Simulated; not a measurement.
# 1T-GeS2 monolayer in a perpendicular field, part 2 of 2

What dipole does a perpendicular field induce in the 1T-GeS2 monolayer, and does the gap follow? A positive field points along +c.

Plane-wave DFT, PBE-D3(BJ), built-in PAW (set soft_1); PAW set soft_1.

So far. Step 2 (Relaxing the slab): The lattice constant a goes from 3.450 to 3.414 Å.

### 3. Single point, field 0

A sawtooth potential applies the field, turning back in the middle of the vacuum. With the dipole correction the typed value is the field outside the slab. The induced dipole is small, so the SCF threshold is tight.

The cell differs from the one that the last finished run ended in (c 34.589 → 20.797 Å).

input.yaml

```yaml
crystal:
  lattice:
    - [3.4144794915, 0.0, 0.0]
    - [-1.7072397458, 2.9570259804, 0.0]
    - [0.0, 0.0, 20.7967174734]
  atoms:
    - { symbol: S, position: [0.6666666667, 0.3333333333, 0.4327606033] }
    - { symbol: Ge, position: [0.0, 0.0, 0.5] }
    - { symbol: S, position: [0.3333333333, 0.6666666667, 0.5672393967] }
kpoints:
  mp_grid: { grid: [18, 18, 1] }
  band_path:
    path: [[0, 0, 0], [0.5, 0, 0], [0.33333333, 0.33333333, 0], [0, 0, 0]]
    npoints: 16
hamiltonian:
  xc: pbe
  dispersion: d3bj
  pseudopotentials: { kind: paw, paw: { folder: soft_1 } }
scf:
  occupations: { method: fermi_dirac, width: 0.02585 }
  convergence: { dr2_threshold: 1.0e-10 }
efield:
  axis: 3
  dipole_correction: true
  ramp_position: 0.97
  ramp_width: 0.06
  amplitude: 0
output:
  dos: { projected: true, e_range: [-6, 5] }
  write_potential: true
  write_density: true
  volumetric_format: npy
  elf: true
```

On the command line:

```console
$ dft run input.yaml --threads 2 --pin off --max-ram 3072MiB --backend cpu --events-out ev --progress --plain --runs-dir out
```

Numbers of over 12 decimals in the logs are rounded to 6 here.

Output:

```text
[...]
Crystal: 3 atoms, lattice volume = 209.978 Å³
Basis set: ecut = 420 eV, 4089 PW (Γ)
Bands: 17, of which v1, the nominal top of the filled ones, is band 13 counted from 1 (12 counted from 0)
Symmetry: 6 space group operations
k-points: 37 of 324 (time reversal used)
[...]
SCF iter   1: F=—  HF=-6100.706185 eV  |F-HF|=—  |Δ(HF+E_count)|=         —  Δρ=2.45e-2  dr2=1.19e0  ethr=3.10e-3  p=0.000 e·Å  D=3.36e-14 V/Å  ΔV_dip=-0.00 eV  dr2_dipole=4.37e-8  V_vac-E_F(+/−)=6.64/6.64 eV  ⟨swp⟩=10.8  Hψ=4893  notcnv=0
efield: sawtooth ramp at fractional position 0.9700 (set: `efield.ramp_position`, or a place that a band, a saddle search or an elastic batch's reference lends), width 0.0600; the density the first Hamiltonian is built on has a dipole p = 0.000 e·Å; the dipole correction subtracts the counter field D = 3.36e-14 V/Å, which shifts the + side's vacuum level by -0.00 eV against the − side's; the planar-averaged density in the ramp window peaks in size at 1.0e-6 e/Å³
[...]
SCF iter   2: F=—  HF=-6100.452799 eV  |F-HF|=—  |Δ(HF+E_count)|=   2.53e-1  Δρ=1.06e-2  dr2=2.47e-1  ethr=3.10e-3  p=0.000 e·Å  D=1.37e-4 V/Å  ΔV_dip=-0.00 eV  dr2_dipole=8.06e-7  V_vac-E_F(+/−)=6.32/6.33 eV  ⟨swp⟩=3.5  Hψ=1593  notcnv=0
[...]
SCF iter  13: F=-6100.411706 eV  HF=-6100.411706 eV  |F-HF|=4.46e-11  |Δ(HF+E_count)|=  2.73e-12  Δρ=8.27e-8  dr2=5.40e-11  ethr=1.00e-12  p=-0.000 e·Å  D=-8.28e-8 V/Å  ΔV_dip=0.00 eV  dr2_dipole=1.15e-12  V_vac-E_F(+/−)=6.02/6.02 eV  ⟨swp⟩=3.0  Hψ=1431  notcnv=0
SCF 1 converged in 13 iterations: F = -6100.411706 eV  dr2 = 5.40e-11
[...]
NSCF: frozen V_eff on 49 k-points
efield: sawtooth ramp at fractional position 0.9700 (kept from the solve that this one continues, or follows in the run), width 0.0600; the density the first Hamiltonian is built on has a dipole p = -0.000 e·Å; the dipole correction subtracts the counter field D = -8.28e-8 V/Å, which shifts the + side's vacuum level by +0.00 eV against the − side's; the planar-averaged density in the ramp window peaks in size at 1.0e-6 e/Å³
WARN: The output density's exchange-correlation potential varies sharply where the density is thin. Do not read a vacuum level from v_tot or v_xc, or from such a field of the output density. On a cell that repeats whose density bears no net charge and no dipole along the vacuum's axis use v_es (v_loc + v_h of the components); under efield.dipole_correction with no amplitude use v_es + v_field, which holds any externa [...]
SCF converged after 13 iterations
Free energy (F): -6100.411706 eV
[...]
Internal energy: -6100.411706 eV  (E = F + TS)
E sigma→0 (E₀):  -6100.411706 eV
Entropy (-TS):   -0.000000 eV (-0.000 meV/atom)
Fermi energy:    -2.382913 eV
Dipole field:    D = 0.000001 V/Å  (p = 0.000002 e·Å, saw-weighted, corrected)
Work function:   Φ+ = 6.0152 eV   Φ− = 6.0152 eV
Levels:          The Fermi level and band energies are counted from a zero that moves with the ramp; work functions are not
[...]
--- Band table (eV; the first three rows and the last of 37) ---
  k-point 0: bands = [... 9 lower, -3.2946, -3.2946, -2.9425, -2.9425, -0.4025, 1.3363, 2.1572, 2.1572]
  k-point 1: bands = [... 9 lower, -3.7296, -3.4873, -3.0840, -2.8450, -0.1987, 1.5615, 2.1225, 2.2480]
  k-point 2: bands = [... 9 lower, -3.9657, -3.8367, -3.5585, -2.7607, 0.0638, 1.7928, 2.4514, 2.4963]
  k-point 36: bands = [... 9 lower, -7.1747, -6.8159, -3.7756, -3.7756, -0.6583, 3.3176, 3.3176, 4.5159]
```

Elapsed: 13 s, on 2 threads of Intel Xeon Platinum 8259CL at 2.50GHz (Skylake/Cascade Lake), shared host; peak memory 0.54 GiB.

This step gave:

```yaml
dipole_along_the_normal: 1.54e-6 e·Å
gap_along_the_path: 0.7153 eV
smallest_direct_gap_along_the_path: 1.171 eV
ionisation_energy_upper_face: 6.386 eV
electron_affinity_upper_face: 5.671 eV
gap_the_smaller_of_path_and_mesh: 0.7153 eV
```

Running mean over a fixed 2.7 Å (it still follows the layers) of the planar mean; the ramp of the sawtooth is left out. Table of electron's electrostatic potential energy less the Fermi level by z:

z (Å), electron's electrostatic potential energy less the Fermi level (eV) and a bar from the least value:
```
      3.0       6.02 ##############################
      3.5       6.02 ##############################
      4.0       6.02 ##############################
      4.5       6.01 ##############################
      5.0       6.01 ##############################
      5.5       6.01 ##############################
      6.0       5.98 ##############################
      6.5       5.86 ##############################
      7.0       5.26 ############################
      7.5       3.44 ########################
      8.0       1.09 ##################
      8.5      -1.08 #############
      9.0      -3.18 #######
      9.5      -5.07 ###
     10.0      -6.03 
     10.5      -6.17 
     11.0      -5.79 #
     11.5      -4.37 ####
     12.0      -2.32 #########
     12.5      -0.23 ###############
     13.0       2.05 ####################
     13.5       4.31 ##########################
     14.0       5.63 #############################
     14.5       5.93 ##############################
     15.0       6.00 ##############################
     15.5       6.01 ##############################
     16.0       6.01 ##############################
     16.5       6.02 ##############################
     17.0       6.02 ##############################
     17.5       6.02 ##############################
```

The density of states has structure finer than the step of the table below, so its rows give means over 0.25 eV, whole bins alone (the curve runs from -6 to 2.33 eV). Peaks (eV: height): -5.200: 2.72, -2.990: 5.04, -1.560: 3.73, -1.260: 10.1, -0.930: 8.83, 1.720: 2.28.

Table of density of states by energy, zero at the Fermi level of the run, which the smearing sets inside the gap; means over each step:

```csv
energy (eV),density of states (states/eV a cell)
-5.75,0.297
-5.50,1.22
-5.25,1.95
-5.00,1.14
-4.75,0.919
-4.50,1.07
-4.25,1.20
-4.00,1.47
-3.75,1.51
-3.50,1.65
-3.25,2.41
-3.00,2.93
-2.75,1.31
-2.50,0.998
-2.25,0.879
-2.00,1.01
-1.75,2.48
-1.50,2.79
-1.25,4.70
-1.00,3.69
-0.75,2.17
-0.50,1.35
-0.25,0.0135
0.00,0
0.25,0.0123
0.50,0.460
0.75,0.541
1.00,0.634
1.25,0.745
1.50,1.02
1.75,1.71
2.00,1.12
```

Projected DOS per atom over height of the atomic layer and energy from the Fermi level. Layers: S Ge S from below.

Ten even steps from '0' (0.00 states/eV) to '9' (1.92 states/eV), each cell a mean:
```
111
222
111
111
000
000
000
202
808
909
606
202
111
212
535
323
222
212
111
222
222
000
```
Columns: height of the atomic layer (Å) from 9 to 11.8; rows upwards: energy from the Fermi level (eV) from -5.96 to 2.32.

The electronic bands at the labelled points (eV, zero at the Fermi level of the run, which the smearing sets inside the gap):

```csv
point,band 10,band 11,band 12,band 13,band 14,band 15,band 16,band 17
Γ,-0.91,-0.91,-0.56,-0.56,1.98,3.72,4.54,4.54
halfway,-2.65,-2.37,-1.35,-0.50,1.70,4.71,5.69,5.69
M,-3.14,-2.96,-1.29,-0.83,0.34,4.43,5.53,5.65
halfway,-4.24,-3.32,-1.49,-1.21,1.40,5.48,5.79,5.90
K,-4.79,-4.43,-1.39,-1.39,1.72,5.70,5.70,6.90
halfway,-3.83,-2.08,-1.56,-0.95,2.20,4.89,5.82,5.90
Γ,-0.91,-0.91,-0.56,-0.56,1.98,3.72,4.54,4.54
```

The electronic bands as a text plot (rows in eV, shown from -8.4 to 4.5 only):

```
    4.3 |++++++++         +++++                           +++++++
    3.7 |+++                                                   ++
    3.2 |
    2.7 |   +++                                          ++++
    2.1 |+++   ++++                            ++++++++++    ++++
    1.6 |          ++              ++++++++++++
    1.0 |            +++         ++
    0.5 |               +++++++++
    0.0 |
   -0.6 |*********************                            *******
   -1.1 |******    ********************** ****************** ****
   -1.6 |**********               ************** ****************
   -2.2 |   *   ****                            *  ***    ***
   -2.7 |    ***   ******   ***                  **      ***
   -3.3 |       *    ****************          **      **
   -3.8 |        **             **   **     ***  ******
   -4.3 |          **             ***  ***** ****   **
   -4.9 |            ***             ********   ****
   -5.4 |               *****  *******       ***
   -5.9 |******              **                           *******
   -6.5 |      *****                                  ****
   -7.0 |           **                             ***
   -7.6 |             ***                        **
   -8.1 |                ***                   **
         Γ                   M           K                      Γ
```

Valence density in the ca plane at fractional y = 0.000, with atoms of Ge within 0.2 Å of it. It is the smooth field of the valence electrons, not physical close to the nuclei.

Ten steps, logarithmic in the rise over the least value, from '0' (0 e/Å³) to '9' (36 e/Å³), each cell a mean:
```
00000000000000000000012786210000000000000000
00000000000000000000011232110000000000000000
00000000000000000000111111111000000000000000
00000000000000000001111101111100000000000000
00000000000000000001111000111100000000000000
00000000000000000001111111111100000000000000
00000000000000000000111121111000000000000000
00000000000000000000012464210000000000000000
00000000000000000000013897310000000000000000
```
Columns run along c (16.0 Å, from fractional 0.08 to 0.85 of the cell), rows up along a (3.4 Å). Atoms in or near the plane, at fractional coordinates: Ge at (0.50, 0.00).

Electrostatic potential energy in the ca plane at fractional y = 0.000, with atoms of Ge within 0.2 Å of it. With pseudopotentials it is smooth inside the atoms' cores, unlike the true potential.

Values in eV, 5 rows by 16 columns, each cell a mean:
```
  4   4   4   4   4   4   3  -2 -20 -17   0   3   4   4   4   4
  4   4   4   4   4   4   2  -2  -6  -5  -2   3   4   4   4   4
  4   4   4   4   4   4   1  -5  -2  -2  -4   2   4   4   4   4
  4   4   4   4   4   4   2  -2 -11  -9  -1   3   4   4   4   4
  4   4   4   4   4   4   3  -2 -21 -19   0   3   4   4   4   4
```
Columns run along c (16.0 Å, from fractional 0.08 to 0.85 of the cell; values clipped at the 3rd and 97th percentile), rows up along a (3.4 Å). Atoms in or near the plane, at fractional coordinates: Ge at (0.50, 0.00).

ELF in the ca plane at fractional y = 0.000, with atoms of Ge within 0.2 Å of it. It is the smooth field of the valence electrons, not physical close to the nuclei.

Values, 5 rows by 16 columns, each cell a mean:
```
0.00 0.00 0.00 0.00 0.00 0.01 0.06 0.24 0.28 0.31 0.19 0.04 0.00 0.00 0.00 0.00
0.00 0.00 0.00 0.00 0.00 0.07 0.43 0.63 0.40 0.47 0.62 0.35 0.04 0.00 0.00 0.00
0.00 0.00 0.00 0.00 0.00 0.13 0.63 0.75 0.34 0.45 0.76 0.54 0.07 0.00 0.00 0.00
0.00 0.00 0.00 0.00 0.00 0.04 0.30 0.52 0.39 0.44 0.50 0.23 0.02 0.00 0.00 0.00
0.00 0.00 0.00 0.00 0.00 0.00 0.03 0.19 0.28 0.27 0.13 0.02 0.00 0.00 0.00 0.00
```
Columns run along c (16.0 Å, from fractional 0.08 to 0.85 of the cell), rows up along a (3.4 Å). Atoms in or near the plane, at fractional coordinates: Ge at (0.50, 0.00).

The gap is 0.72 eV, with the valence edge 6.39 eV and the conduction edge 5.67 eV under the upper vacuum level.

### 4. Atoms held, field 0.1 V/Å

input.yaml: that of step 3 with these lines changed.

```diff
@@ -24,7 +24,6 @@
   dipole_correction: true
-  ramp_position: 0.97
-  ramp_width: 0.06
-  amplitude: 0
+  ramp_position: 0.9399
+  ramp_width: 0.1202
+  amplitude: 0.1
 output:
-  dos: { projected: true, e_range: [-6, 5] }
   write_potential: true
@@ -32,2 +31 @@
   volumetric_format: npy
-  elf: true
```

Output:

```text
[...]
Crystal: 3 atoms, lattice volume = 209.978 Å³
Basis set: ecut = 420 eV, 4089 PW (Γ)
Bands: 17, of which v1, the nominal top of the filled ones, is band 13 counted from 1 (12 counted from 0)
Symmetry: 6 space group operations
k-points: 37 of 324 (time reversal used)
[...]
--- Band table (eV; the first three rows and the last of 37) ---
  k-point 0: bands = [... 9 lower, -3.2952, -3.2952, -2.9427, -2.9427, -0.4031, 1.3359, 2.1568, 2.1568]
  k-point 1: bands = [... 9 lower, -3.7300, -3.4877, -3.0843, -2.8453, -0.1993, 1.5611, 2.1206, 2.2476]
  k-point 2: bands = [... 9 lower, -3.9661, -3.8372, -3.5588, -2.7610, 0.0633, 1.7912, 2.4471, 2.4959]
  k-point 36: bands = [... 9 lower, -7.1738, -6.8163, -3.7821, -3.7699, -0.6587, 3.3103, 3.3237, 4.5153]
[key lines of the parts left out:]
SCF converged after 12 iterations
Free energy (F): -6100.413029 eV
Fermi energy:    -2.383290 eV
Dipole field:    D = 0.022790 V/Å  (p = 0.026446 e·Å, saw-weighted, corrected)
```

Run time: 13 s. Hardware: 2 threads; peak memory 0.5 GiB.

The dipole is 0.0264 e·Å, and the gap 0.715 eV.

### 5. Single point, field -0.1 V/Å

input.yaml: that of step 4 with these lines changed.

```diff
@@ -26,3 +26,3 @@
   ramp_width: 0.1202
-  amplitude: 0.1
+  amplitude: -0.1
 output:
```

Output:

```text
[...]
Crystal: 3 atoms, lattice volume = 209.978 Å³
Basis set: ecut = 420 eV, 4089 PW (Γ)
Bands: 17, of which v1, the nominal top of the filled ones, is band 13 counted from 1 (12 counted from 0)
Symmetry: 6 space group operations
k-points: 37 of 324 (time reversal used)
[...]
--- Band table (eV; the first three rows and the last of 37) ---
  k-point 0: bands = [... 9 lower, -3.2952, -3.2952, -2.9427, -2.9427, -0.4031, 1.3359, 2.1568, 2.1568]
  k-point 1: bands = [... 9 lower, -3.7300, -3.4877, -3.0843, -2.8453, -0.1993, 1.5611, 2.1206, 2.2476]
  k-point 2: bands = [... 9 lower, -3.9661, -3.8372, -3.5588, -2.7610, 0.0633, 1.7912, 2.4471, 2.4959]
  k-point 36: bands = [... 9 lower, -7.1738, -6.8163, -3.7821, -3.7699, -0.6587, 3.3103, 3.3237, 4.5153]
[key lines of the parts left out:]
SCF converged after 12 iterations
Free energy (F): -6100.413029 eV
Fermi energy:    -2.383289 eV
Dipole field:    D = -0.022790 V/Å  (p = -0.026446 e·Å, saw-weighted, corrected)
```

Run time: 13 s. Hardware: 2 threads; peak memory 0.5 GiB.

The dipole is -0.0264 e·Å, and the gap 0.715 eV.

### 6. Response, atoms held

This step: plane-wave DFT, PBE-D3(BJ), built-in PAW (set soft_1); response to a field along the normal, atoms held; PAW set soft_1.

The dipoles give the slope, and the difference of two potentials shows where the field is screened.

This step gave:

| Item | Value |
| --- | --- |
| equivalent conductor thickness p/(ε₀AE) | 4.740 Å |
| distance between the outer atoms | 2.797 Å |

Dipole of the cell against applied field:

```csv
applied field (V/Å),dipole of the cell (e·Å)
-0.1000,-0.0264
0.0000,1.5e-6
0.1000,0.0264
```

Local field over the applied field, running mean. From the potentials at -0.1 and 0.1 V/Å; running mean over 2.5 Å. The local field over applied field by z:

```csv
z (Å),local field over applied field
4.5,0.999
5.0,0.997
5.5,0.991
6.0,0.974
6.5,0.928
7.0,0.828
7.5,0.675
8.0,0.497
8.5,0.316
9.0,0.177
9.5,0.0992
10.0,0.0616
10.5,0.0508
11.0,0.0741
11.5,0.124
12.0,0.226
12.5,0.387
13.0,0.571
13.5,0.742
14.0,0.877
14.5,0.951
15.0,0.983
15.5,0.995
16.0,0.998
16.5,1.000
```

Electrons, planar mean, per unit field. The induced electron density by z:

```csv
z (Å),induced electron density (e/Å³ per V/Å)
4.04,9.3e-7
4.48,2.8e-6
4.91,8.4e-6
5.34,2.5e-5
5.78,6.9e-5
6.21,1.9e-4
6.64,4.7e-4
7.08,0.00110
7.51,0.00229
7.94,0.00356
8.38,0.00289
8.81,0.00124
9.24,0.00105
9.68,-7.9e-4
10.11,-9.4e-4
10.69,9.4e-4
11.12,7.9e-4
11.55,-0.00105
11.99,-0.00124
12.42,-0.00289
12.85,-0.00356
13.29,-0.00229
13.72,-0.00110
14.15,-4.7e-4
14.59,-1.9e-4
15.02,-6.9e-5
15.45,-2.5e-5
15.89,-8.4e-6
16.32,-2.8e-6
16.75,-9.3e-7
```

The smaller of the gaps on the path and on the k-mesh, counted as 0 under 0.03 eV. The gap stays at 0.715 eV for applied field from -0.1 to 0.1 V/Å.

By hand: between -0.1 and 0.1 V/Å the dipole changes by 0.05289 e·Å, a slope of 0.2645 e·Å²/V. A perfect conductor of thickness t has p = ε₀AEt, so t = 180.95 × 0.2645 / 10.097 = 4.74 Å (e/ε₀ = 180.95 V·Å, A in Å²).

The induced dipole is that of a conductor 4.74 Å thick.

### 7. Outcome

| Item | Value |
| --- | --- |
| gap without field | 0.715 eV |
| ionisation energy, upper face | 6.39 eV |
| electron affinity, upper face | 5.67 eV |
| equivalent conductor thickness, atoms held | 4.74 Å |

In words: The induced dipole equals that of a perfect conductor 4.74 Å thick, while the outer atoms lie 2.80 Å apart; an out-of-plane ε follows only once a thickness t is chosen, by 1 − 1/ε = 4.74 Å / t. The gap stays within 0.01 eV of 0.72 eV over the fields run, up to 0.1 V/Å in size. Semilocal functionals give gaps that are too small, and excitons are not included. Spin-orbit coupling is left out.

[Logs are printed without paths, hosts, clocks, repeated set-up lines and the standing remarks that a program may print on its own settings, such as how far it seeks lower states.]

[Hosts, paths, dates, database ids (printed as entryN), source tags and the programs' standing remarks are cut or masked in the printed files.]

[Maps of the electrostatic potential energy from the program leave out the sawtooth potential of an applied field or a dipole correction, so their vacuum need not be flat; planar profiles and work functions include it.]

[The density of states shown here was stored with 400 of the rows of the run's finer table, so its peaks can read low, often by over a quarter, or be missed, and its means over a window can be off by a tenth or more.]
